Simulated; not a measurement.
```xyz
3
Lattice="4.171 0.000 0.000 -2.086 3.612 0.000 0.000 0.000 4.548" Properties=species:S:1:pos:R:3 pbc="T T T" subject="Electron–phonon scattering in BaNiPt in the AlB2 type" method="DFT PBEsol, scalar-relativistic, plane waves, PAW; PAW set soft_1" program="unnamed code" settings_of_one_run="cutoff 420 eV, 6×6×6 k-mesh, Methfessel-Paxton occupations, smearing width 0.2 eV, 18×18×12 scattering mesh, 3×3×2 q-mesh, PAW set soft 1" cost="8 runs, 25 min in all on 4 threads of Intel Xeon Platinum 8488C (Sapphire Rapids), shared host (the runs of this entry)" notes="The structure was built from a prototype and need not be the compound’s stable phase. This run has no spin polarisation, although Ni can carry a moment. The program’s warnings: eigensolver not converged and phonon interpolation lacks quadrupole term. The resistivity is not converged: the component that moves most changes by 37 % between the two finest meshes at 300 K. No spin–orbit coupling, which matters for Pt. The structure is a hand-built model. In the run quoted no mode is imaginary at the wavevectors of the 3×3×2 mesh; wavevectors off that mesh are interpolated. Only scattering by harmonic phonons counts; impurities, grain boundaries and thermal expansion are left out. The structure was built by hand as an ordered model, and its stability against other phases was not tested." run="PBEsol, q 3×3×2, k 6×6×6, scattering 18×18×12 (scattering mesh 18×18×12)" coupling_constant_lambda="0.0701" log_mean_phonon_energy_omega_log="12.5 meV" states_at_the_fermi_level="0.244 states/eV/spin/cell" resistivity_at_300_k="27.9, 27.9, 26.3 μΩ cm (xx, yy, zz)" drude_plasma_energy="1.72, 1.72, 1.81 eV (xx, yy, zz)" resistivity_times_mean_free_path="62.5, 62.5, 96.1 × 10⁻¹⁶ Ω m² (xx, yy, zz)" hall_coefficient_at_300_k="-404, -404, -78 (field along x, y, z) × 10⁻¹¹ m³/C" change_between_its_two_finest_scattering_meshes="λ 17 %, resistivity at 300 K 37 %" time_of_that_run="11 min"
Ba    0.000    0.000    0.000
Pt    0.000    2.408    2.274
Ni    2.086    1.204    2.274
```

[Logs are printed without paths, hosts, clocks, repeated set-up lines and the standing remarks that a program may print on its own settings, such as how far it seeks lower states.]

[Hosts, paths, dates, database ids (printed as entryN), source tags and the programs' standing remarks are cut or masked in the printed files.]
